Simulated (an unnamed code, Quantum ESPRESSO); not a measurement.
# Charging Fe(110), 5 layers, part 6 of 7

Aim: potential against charge for Fe(110), 5 layers facing a metal electrode, and the capacitance that follows.

Quantum ESPRESSO 7.5; plane-wave DFT, LDA, GBRV ultrasoft pseudopotentials; geometry by the unnamed code with PAW datasets.

So far. Step 8 (Self-consistent run: charge 0.0349 e): The electrode's potential over the Fermi level goes from 7.393 to 9.786 eV, the far face's from 5.049 to 5.055 eV. Step 8 (Self-consistent run: charge 0.0349 e): Gauss's law asks for a slope of 180.95 q/A = 1.084 eV/Å in the gap; the run gives 1.083.

### 11. Ground state: constant Fermi level -3.5 eV

Input file mu1.in:

```
&control
  prefix = 'mu1'
  outdir = './out'
  pseudo_dir = './pseudo'
  calculation = 'scf'
  tprnfor = .true.
/
&system
  ibrav = 0
  nat = 5
  ntyp = 1
  ecutwfc = 40
  ecutrho = 200
  occupations = 'smearing'
  smearing = 'mv'
  degauss = 0.02
  assume_isolated = 'esm'
  esm_bc = 'bc3'
  lgcscf = .true.
  gcscf_mu = -3.5
  nspin = 2
  starting_magnetization(1) = 0.42
  gcscf_conv_thr = 0.001
/
&electrons
  conv_thr = 1e-09
  mixing_beta = 0.2
  electron_maxstep = 160
  mixing_mode = 'TF'
  diagonalization = 'rmm-davidson'
  diago_rmm_conv = .false.
  diago_full_acc = .true.
/
ATOMIC_SPECIES
  Fe  55.8450  fe_lda_v1.5.uspp.F.UPF
CELL_PARAMETERS angstrom
  2.02939646200000 -1.43500000000000 0.00000000000000
  2.02939646200000 1.43500000000000 0.00000000000000
  0.00000000000000 0.00000000000000 23.11758584800000
ATOMIC_POSITIONS crystal
  Fe  0.000000000000 0.000000000000 -0.108563191484
  Fe  0.500000000000 0.500000000000 -0.020777361384
  Fe  0.000000000000 0.000000000000 0.067008468616
  Fe  0.500000000000 0.500000000000 0.153099458270
  Fe  0.000000000000 0.000000000000 0.238334527459
K_POINTS automatic
  12 12 1 0 0 0
```

Started as:

```sh
OMP_NUM_THREADS=1 mpirun -n 8 pw.x -nk 8 -in mu1.in > mu1.out
```

The program printed:

```text
[banner, memory and clock lines left out]
Program PWSCF v.7.5 starts

          URL

     Message from routine iosys:
     eigenvalues have to be converged: diago_rmm_conv=.TRUE.
     Message from routine setup:
     using ibrav=0 with symmetry is DISCOURAGED, use correct ibrav instead

     G-vector sticks info

     bravais-lattice index     =            0
     lattice parameter (alat)  =       4.6969  a.u.
     unit-cell volume          =     908.6317 (a.u.)^3
     number of atoms/cell      =            5
     number of atomic types    =            1
     number of electrons       =        80.00
     number of Kohn-Sham states=           48
     kinetic-energy cutoff     =      40.0000  Ry
     charge density cutoff     =     200.0000  Ry
     scf convergence threshold =      1.0E-09
     mixing beta               =       0.2000
     number of iterations used =            8  TF        mixing
     Exchange-correlation=  SLA  PZ   NOGX NOGC
                           (   1   1   0   0   0   0   0)

     Effective Screening Medium Method
     Boundary Conditions: Vacuum-Slab-Metal
     total charge in unit cell        =   0.0000
     grid points for fit at edges     =        4

     >>>>> Grand-Canonical SCF is activated <<<<<
     Initial Total Charge  =     0.000000 e
     Target Fermi Energy   =    -3.500000 eV
     Thr. of Fermi Energy  =     0.001000 eV
     Wave-shift of Kerker  =     0.400000 bohr^-1
     Wave-shift of Hartree =     1.500000 bohr^-1
     Mixing Rate of Fermi  =     0.050000

     celldm(1)=   4.696901  celldm(2)=   0.000000  celldm(3)=   0.000000
     celldm(4)=   0.000000  celldm(5)=   0.000000  celldm(6)=   0.000000

     crystal axes: (cart. coord. in units of alat)
               a(1) = (   0.816497  -0.577350   0.000000 )
               a(2) = (   0.816497   0.577350   0.000000 )
               a(3) = (   0.000000   0.000000   9.301007 )

     reciprocal axes: (cart. coord. in units 2 pi/alat)
               b(1) = (  0.612372 -0.866025  0.000000 )
               b(2) = (  0.612372  0.866025 -0.000000 )
               b(3) = ( -0.000000  0.000000  0.107515 )

     PseudoPot. # 1 for Fe read from file:
     ./pseudo/fe_lda_v1.5.uspp.F.UPF
     Pseudo is Ultrasoft + core correction, Zval = 16.0
     Generated by new atomic code, or converted to UPF format
     Using radial grid of  861 points,  6 beta functions with:
                l(1) =   0
                l(2) =   0
                l(3) =   1
                l(4) =   1
                l(5) =   2
                l(6) =   2
     Q(r) pseudized with  8 coefficients,  rinner =    1.000   1.000   1.000
                                                       1.000   1.000

     atomic species   valence    mass     pseudopotential
[...]
k(   27) = (   0.0000000  -0.2886751   0.0000000), wk =   0.0138889
        k(   28) = (   0.3061862   0.0000000   0.0000000), wk =   0.0138889
        k(   29) = (   0.3572173   0.0721688   0.0000000), wk =   0.0277778
        k(   30) = (   0.4082483   0.1443376   0.0000000), wk =   0.0277778
        k(   31) = (  -0.1530931  -0.6495191   0.0000000), wk =   0.0277778
        k(   32) = (  -0.1020621  -0.5773503   0.0000000), wk =   0.0277778
        k(   33) = (  -0.0510310  -0.5051815   0.0000000), wk =   0.0277778
        k(   34) = (   0.0000000  -0.4330127   0.0000000), wk =   0.0138889
        k(   35) = (   0.4082483  -0.0000000   0.0000000), wk =   0.0138889
        k(   36) = (   0.4592793   0.0721688   0.0000000), wk =   0.0277778
        k(   37) = (  -0.1020621  -0.7216878   0.0000000), wk =   0.0277778
        k(   38) = (  -0.0510310  -0.6495191   0.0000000), wk =   0.0277778
        k(   39) = (  -0.0000000  -0.5773503   0.0000000), wk =   0.0138889
        k(   40) = (   0.5103104   0.0000000   0.0000000), wk =   0.0138889
        k(   41) = (  -0.0510310  -0.7938566   0.0000000), wk =   0.0277778
        k(   42) = (   0.0000000  -0.7216878   0.0000000), wk =   0.0138889
        k(   43) = (  -0.6123724   0.0000000   0.0000000), wk =   0.0069444

     Dense  grid:    43533 G-vectors     FFT dimensions: (  24,  24, 200)

     Smooth grid:    31095 G-vectors     FFT dimensions: (  20,  20, 180)

     Check: negative core charge=   -0.000040
     Generating pointlists ...
     new r_m :   0.4045 (alat units)  1.9001 (a.u.) for type    1

     Initial potential from superposition of free atoms

     starting charge      75.0000, renormalised to      80.0000

     negative rho (up, down):  2.485E-04 1.015E-04
     Starting wfcs are   65 randomized atomic wfcs

     Self-consistent Calculation

     iteration #  1     ecut=    40.00 Ry     beta= 0.20
     Davidson diagonalization with overlap
     ethr =  1.00E-05,  avg # of iterations = 72.2

     negative rho (up, down):  1.283E-02 0.000E+00

     total energy              =   -1250.55845609 Ry
     estimated scf accuracy    <       9.77517947 Ry

     total charge of GC-SCF    =       0.00977478 e
     the Fermi energy          =       0.03460700 eV
                        (error :       3.53460700 eV)

     total magnetization       =    15.08 Bohr mag/cell
     absolute magnetization    =    15.59 Bohr mag/cell

     iteration #  2     ecut=    40.00 Ry     beta= 0.20
     Davidson diagonalization with overlap
     ethr =  1.00E-05,  avg # of iterations = 52.0

     negative rho (up, down):  1.244E-02 2.167E-08

     total energy              =   -1249.98286745 Ry
     estimated scf accuracy    <       3.11040896 Ry

     total charge of GC-SCF    =       0.00376614 e
     the Fermi energy          =      -4.68155005 eV
                        (error :       1.18155005 eV)

     total magnetization       =    14.84 Bohr mag/cell
     absolute magnetization    =    15.39 Bohr mag/cell

     iteration #  3     ecut=    40.00 Ry     beta= 0.20
     RMM-DIIS diagonalization
     c_bands:  7 eigenvalues not converged
[MPI's abort notice left out]

"abort". This may have caused other processes in the application to be
terminated by signals sent by prterun (as reported here).
```

The run ended with an error.

### 12. Ground state: between two electrodes with a field of 0.002 Ry/bohr

bc2 puts electrodes at both ends of the cell; esm_efield times the cell length sets the bias between them, and the slab stays neutral.

Input file bc2.in:

```
&control
  prefix = 'bc2'
  outdir = './out'
  pseudo_dir = './pseudo'
  calculation = 'scf'
  tprnfor = .true.
/
&system
  ibrav = 0
  nat = 5
  ntyp = 1
  ecutwfc = 40
  ecutrho = 200
  occupations = 'smearing'
  smearing = 'mv'
  degauss = 0.02
  assume_isolated = 'esm'
  esm_bc = 'bc2'
  esm_efield = 0.002
  nspin = 2
  starting_magnetization(1) = 0.42
/
&electrons
  conv_thr = 1e-07
  mixing_beta = 0.4
  electron_maxstep = 120
  mixing_mode = 'local-TF'
/
ATOMIC_SPECIES
  Fe  55.8450  fe_lda_v1.5.uspp.F.UPF
CELL_PARAMETERS angstrom
  2.02939646200000 -1.43500000000000 0.00000000000000
  2.02939646200000 1.43500000000000 0.00000000000000
  0.00000000000000 0.00000000000000 23.11758584800000
ATOMIC_POSITIONS crystal
  Fe  0.000000000000 0.000000000000 -0.173448859472
  Fe  0.500000000000 0.500000000000 -0.085663029372
  Fe  0.000000000000 0.000000000000 0.002122800628
  Fe  0.500000000000 0.500000000000 0.088213790283
  Fe  0.000000000000 0.000000000000 0.173448859472
K_POINTS automatic
  12 12 1 0 0 0
```

Started as:

```sh
OMP_NUM_THREADS=1 mpirun -n 8 pw.x -nk 8 -in bc2.in > bc2.out
```

The program printed:

```text
[banner, memory and clock lines left out]
Program PWSCF v.7.5 starts
[citation notice left out]

[...]
Message from routine setup:
[...]
bravais-lattice index     =            0
     lattice parameter (alat)  =       4.6969  a.u.
     unit-cell volume          =     908.6317 (a.u.)^3
     number of atoms/cell      =            5
     number of atomic types    =            1
     number of electrons       =        80.00
     number of Kohn-Sham states=           48
     kinetic-energy cutoff     =      40.0000  Ry
     charge density cutoff     =     200.0000  Ry
     scf convergence threshold =      1.0E-07
     mixing beta               =       0.4000
     number of iterations used =            8  local-TF  mixing
     Exchange-correlation=  SLA  PZ   NOGX NOGC
                           (   1   1   0   0   0   0   0)

     Effective Screening Medium Method
     Boundary Conditions: Metal-Slab-Metal
     total charge in unit cell        =   0.0000
     field strength                   =   0.0020 Ry/a.u.
     grid points for fit at edges     =        4

[...]
PseudoPot. # 1 for Fe read from file:
     ./pseudo/fe_lda_v1.5.uspp.F.UPF
     Pseudo is Ultrasoft + core correction, Zval = 16.0
     Generated by new atomic code, or converted to UPF format
     Using radial grid of  861 points,  6 beta functions with:
                l(1) =   0
                l(2) =   0
                l(3) =   1
                l(4) =   1
                l(5) =   2
                l(6) =   2
     Q(r) pseudized with  8 coefficients,  rinner =    1.000   1.000   1.000
                                                       1.000   1.000

     atomic species   valence    mass     pseudopotential
     Fe               16.00    55.84500     Fe( 1.00)

     Starting magnetic structure
     atomic species   magnetization
     Fe              0.420

      4 Sym. Ops. (no inversion) found

[...]
number of k points=    43  Marzari-Vanderbilt smearing, width (Ry)=  0.0200
[...]
Dense  grid:    43533 G-vectors     FFT dimensions: (  24,  24, 200)

     Smooth grid:    31095 G-vectors     FFT dimensions: (  20,  20, 180)

     Check: negative core charge=   -0.000040
     Generating pointlists ...
     new r_m :   0.4045 (alat units)  1.9001 (a.u.) for type    1

     Initial potential from superposition of free atoms

     starting charge      75.0000, renormalised to      80.0000

     negative rho (up, down):  2.484E-04 1.015E-04
     Starting wfcs are   65 randomized atomic wfcs

     Self-consistent Calculation

     iteration #  1     ecut=    40.00 Ry     beta= 0.40
     Davidson diagonalization with overlap
     ethr =  1.00E-02,  avg # of iterations =  4.8

     negative rho (up, down):  8.782E-03 8.006E-03

     total energy              =   -1250.36542026 Ry
     estimated scf accuracy    <      12.47591815 Ry

     total magnetization       =    14.74 Bohr mag/cell
     absolute magnetization    =    15.24 Bohr mag/cell

     iteration #  2     ecut=    40.00 Ry     beta= 0.40
[...]
negative rho (up, down):  2.298E-02 2.218E-02

[...]
total energy              =   -1249.16178823 Ry
     estimated scf accuracy    <       4.43460824 Ry

     total magnetization       =    14.51 Bohr mag/cell
     absolute magnetization    =    14.93 Bohr mag/cell

     iteration #  3     ecut=    40.00 Ry     beta= 0.40
[...]
negative rho (up, down):  1.777E-02 1.756E-02

[...]
total energy              =   -1251.10337240 Ry
     estimated scf accuracy    <       3.01804708 Ry

     total magnetization       =    12.78 Bohr mag/cell
     absolute magnetization    =    12.97 Bohr mag/cell

     iteration #  4     ecut=    40.00 Ry     beta= 0.40
[...]
negative rho (up, down):  1.484E-02 1.495E-02

[...]
total energy              =   -1251.19681862 Ry
     estimated scf accuracy    <       0.77657372 Ry

     total magnetization       =    13.20 Bohr mag/cell
     absolute magnetization    =    13.54 Bohr mag/cell

     iteration #  5     ecut=    40.00 Ry     beta= 0.40
[...]
negative rho (up, down):  7.584E-03 7.684E-03

[...]
total energy              =   -1251.19016641 Ry
     estimated scf accuracy    <       0.38358380 Ry

     total magnetization       =    13.17 Bohr mag/cell
     absolute magnetization    =    13.56 Bohr mag/cell

     iteration #  6     ecut=    40.00 Ry     beta= 0.40
[...]
negative rho (up, down):  8.347E-03 8.300E-03

[...]
total energy              =   -1251.29804960 Ry
     estimated scf accuracy    <       0.26722153 Ry

     total magnetization       =    12.30 Bohr mag/cell
     absolute magnetization    =    12.81 Bohr mag/cell

[...]
iteration # 24     ecut=    40.00 Ry     beta= 0.40
[...]
c_bands:  4 eigenvalues not converged
[...]
negative rho (up, down):  4.603E-04 6.778E-04

[...]
total energy              =   -1251.34352045 Ry
     estimated scf accuracy    <       0.00000024 Ry

     total magnetization       =    12.07 Bohr mag/cell
     absolute magnetization    =    12.41 Bohr mag/cell

     iteration # 25     ecut=    40.00 Ry     beta= 0.40
[...]
negative rho (up, down):  4.652E-04 6.831E-04

[...]
total energy              =   -1251.34350871 Ry
     estimated scf accuracy    <       0.00000024 Ry

     total magnetization       =    12.07 Bohr mag/cell
     absolute magnetization    =    12.41 Bohr mag/cell

     iteration # 26     ecut=    40.00 Ry     beta= 0.40
[...]
negative rho (up, down):  4.579E-04 6.760E-04

[...]
total energy              =   -1251.34352789 Ry
     estimated scf accuracy    <       0.00000016 Ry

     total magnetization       =    12.07 Bohr mag/cell
     absolute magnetization    =    12.41 Bohr mag/cell

     iteration # 27     ecut=    40.00 Ry     beta= 0.40
[...]
negative rho (up, down):  4.513E-04 6.695E-04

     Magnetic moment per site  (integrated on atomic sphere of radius R)
     atom   1 (R=0.405)  charge= 14.2599  magn=  2.5919
     atom   2 (R=0.405)  charge= 14.3221  magn=  2.3548
     atom   3 (R=0.405)  charge= 14.3308  magn=  2.2335
     atom   4 (R=0.405)  charge= 14.3496  magn=  2.2861
     atom   5 (R=0.405)  charge= 14.2763  magn=  2.5486

[...]
End of self-consistent calculation

 ------ SPIN UP ------------

          k = 0.0000 0.0000 0.0000 (  3893 PWs)   bands (ev):

   -91.8245 -91.8055 -91.7399 -91.7186 -91.6745 -58.3975 -58.3819 -58.2300
   -58.1050 -58.1039 -58.0942 -58.0399 -58.0081 -57.9976 -57.9827 -57.9811
   -57.9771 -57.9670 -57.9506 -57.9305 -12.6081 -11.7445 -10.4845  -9.5521
    -9.3090  -7.7634  -7.5872  -7.2998  -7.0308  -6.9166  -6.8512  -6.7996
    -6.7487  -6.6714  -6.3270  -6.2611  -5.6286  -5.6238  -5.6043  -5.5087
    -5.4826  -5.4654  -5.4481  -5.4423  -5.3839  -5.3404  -5.2632  -4.8978

          k = 0.0510 0.0722 0.0000 (  3897 PWs)   bands (ev):

   -91.8220 -91.8028 -91.7373 -91.7164 -91.6730 -58.3927 -58.3785 -58.2317
   -58.1245 -58.1040 -58.0954 -58.0427 -58.0260 -58.0070 -57.9923 -57.9902
   -57.9773 -57.9716 -57.9586 -57.9385 -12.4020 -11.5477 -10.2986  -9.3819
    -9.1644  -7.7401  -7.5692  -7.2851  -7.0271  -7.0156  -6.9351  -6.8307
    -6.7018  -6.6870  -6.4854  -6.1962  -5.7397  -5.6892  -5.6545  -5.6460
    -5.5930  -5.4999  -5.4553  -5.4302  -5.3748  -5.3487  -5.1667  -5.1479

[...]
the Fermi energy is    -4.4567 ev

!    total energy              =   -1251.34354767 Ry
     estimated scf accuracy    <       0.00000003 Ry
     smearing contrib. (-TS)   =       0.00515987 Ry
     internal energy E=F+TS    =   -1251.34870753 Ry

     The total energy is F=E-TS. E is the sum of the following terms:
     one-electron contribution =  -60970.89102397 Ry
     hartree contribution      =   30467.18285188 Ry
     xc contribution           =    -143.93661417 Ry
     ewald contribution        =   29396.29607873 Ry

     total magnetization       =    12.07 Bohr mag/cell
     absolute magnetization    =    12.41 Bohr mag/cell

     convergence has been achieved in  27 iterations

     negative rho (up, down):  4.513E-04 6.695E-04

     Forces acting on atoms (cartesian axes, Ry/au):

     atom    1 type  1   force =     0.00000000    0.00000000    0.03413325
     atom    2 type  1   force =     0.00000000    0.00000000   -0.00147751
     atom    3 type  1   force =     0.00000000    0.00000000   -0.00646105
     atom    4 type  1   force =     0.00000000    0.00000000   -0.00024173
     atom    5 type  1   force =     0.00000000    0.00000000   -0.02574286

     Total force =     0.043264     Total SCF correction =     0.000844

[...]
```

Numbers from this step:

```
Fermi energy                                                   : -4.457 eV
magnetization                                                  : 12.07 μB
absolute magnetization                                         : 12.41 μB
site moments                                                   : 2.592, 2.355, 2.233, 2.286, 2.549 μB
slope of the potential below                                   : -0.1018 eV/Å
vacuum line at the lower end of the cell, over the Fermi level : 5.646 eV
slope of the potential above                                   : -0.1014 eV/Å
vacuum line at the upper end of the cell, over the Fermi level : 4.457 eV
```

The potential energy, planar mean oscillates, so the rows of the table below give means over windows of 1.97 Å about each position, cut where the curve ends. Its maxima inside the range that stand out by 2 % of the span (Å: eV): -3.0: -0.425, -0.9: -0.391, 1.0: -0.686, 3.0: -0.946. Its minima: -4.0: -24.0, -2.0: -24.1, 0.0: -23.9, 2.1: -24.0, 4.0: -24.0.

Electrostatic potential energy of an electron; zero at the Fermi level. Table of potential energy, planar mean by z; means over each step:

z (Å), potential energy, planar mean (eV) and a bar from the least value:
```
   -10.58        5.5 ##############################
    -8.61        5.3 ##############################
    -6.63        5.0 #############################
    -4.66       -8.0 ######
    -2.69      -10.5 #
    -0.72      -10.4 #
     1.25      -10.9 #
     3.22      -11.2 
     5.19       -1.1 ##################
     7.16        4.9 #############################
     9.13        4.7 ############################
    11.10        4.5 ############################
```

The set field of 0.051 V/Å over 23.1 Å is a bias of 1.19 V; the two ends of the cell differ by 1.19 eV. The slope in the vacuum is 0.101 eV/Å in size, more than the set field, because the slab carries little of the drop.

(Part 6 of 7 ends here.)

[Logs are printed without paths, hosts, clocks, repeated set-up lines and the standing remarks that a program may print on its own settings, such as how far it seeks lower states.]

[Hosts, paths, dates, database ids (printed as entryN), source tags and the programs' standing remarks are cut or masked in the printed files.]

[Maps of the electrostatic potential energy from the unnamed code leave out the sawtooth potential of an applied field or a dipole correction, so their vacuum need not be flat; planar profiles and work functions include it.]
